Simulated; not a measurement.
## 2H-MoTe2 bilayer, 2H (AA'): dipole of the cell against applied field, fitted and tested on a withheld row

System: 2H-MoTe2 bilayer, 2H (AA'), 4 Te and 2 Mo in the cell. Cell as run: a = 3.500, b = 3.500, c = 28.485 Å, angles 90.0, 90.0, 120.0°, 6 atoms. From the study “2H-MoTe2 bilayer (2H stacking) in a perpendicular field”.

Method: plane-wave DFT, PBE-D3(BJ), built-in PAW; response to a field along the normal, atoms held. The program's warnings: xc potential rough in thin density. Semilocal functionals give gaps that are too small, and excitons are not included. Spin-orbit coupling is left out, which matters for the bands of elements this heavy.

Results; the value marked ? is withheld:

```tsv
applied field (V/Å)	dipole of the cell (e·Å)
-0.1	-0.0742
0	0.0000
0.1	0.0742
0.2	?
0.3	0.2226
```

Fit the rows given and predict the dipole of the cell at applied field = 0.2 V/Å.

**Law.** In a weak field the induced dipole is proportional to the field, so the points should lie on a straight line whose intercept is the permanent dipole. In symbols, p = c0 + c1 F, with dipole of the cell in e·Å.

**Fit.** Least squares on 4 rows: the means are 0.075 for F and 0.05565 for the value; the sums about the means are Sxx = 0.0875 and Sxy = 0.064925. So c1 = Sxy/Sxx = 0.742 and c0 = 0.05565 − c1 × 0.075 = 0.

```tsv
applied field (V/Å)	computed	fit	computed − fit
-0.1	-0.0742	-0.07420	0.00000
0	0.0000	0.00000	0.00000
0.1	0.0742	0.07420	0.00000
0.3	0.2226	0.22260	0.00000
```

The slope, 0.742 e Å²/V, is the response of the cell; times 14.40 eV Å it is a polarisability volume α of 10.7 Å³. Over the cell's area of 10.61 Å², 4πα/A = 12.7 Å, which in a slab model is d (1 − 1/ε).

**Prediction.** At applied field = 0.2 V/Å the law predicts 0.14840 e·Å. The computed value is 0.1484 e·Å, within one unit of its last digit of the prediction. The row lies between fitted rows, so this is an interpolation. The miss is of the size of the rounding of the printed values.

Wall times in the study that this comes from, which may hold more runs than are used here (PBE-D3(BJ), Te2Mo, 6 atoms, k-mesh 18×18×1, cutoff 420 eV), all on 4 threads of Intel Xeon at 2.50GHz (Skylake/Cascade Lake), shared host:

| run | runs | wall time |
| --- | --- | --- |
| SCF, bands and DOS | 1 | 62 s |
| SCF and bands | 4 | 60 to 68 s each |

[Logs are printed without paths, hosts, clocks, repeated set-up lines and the standing remarks that a program may print on its own settings, such as how far it seeks lower states.]

[Hosts, paths, dates, database ids (printed as entryN), source tags and the programs' standing remarks are cut or masked in the printed files.]

[Maps of the electrostatic potential energy from the program leave out the sawtooth potential of an applied field or a dipole correction, so their vacuum need not be flat; planar profiles and work functions include it.]
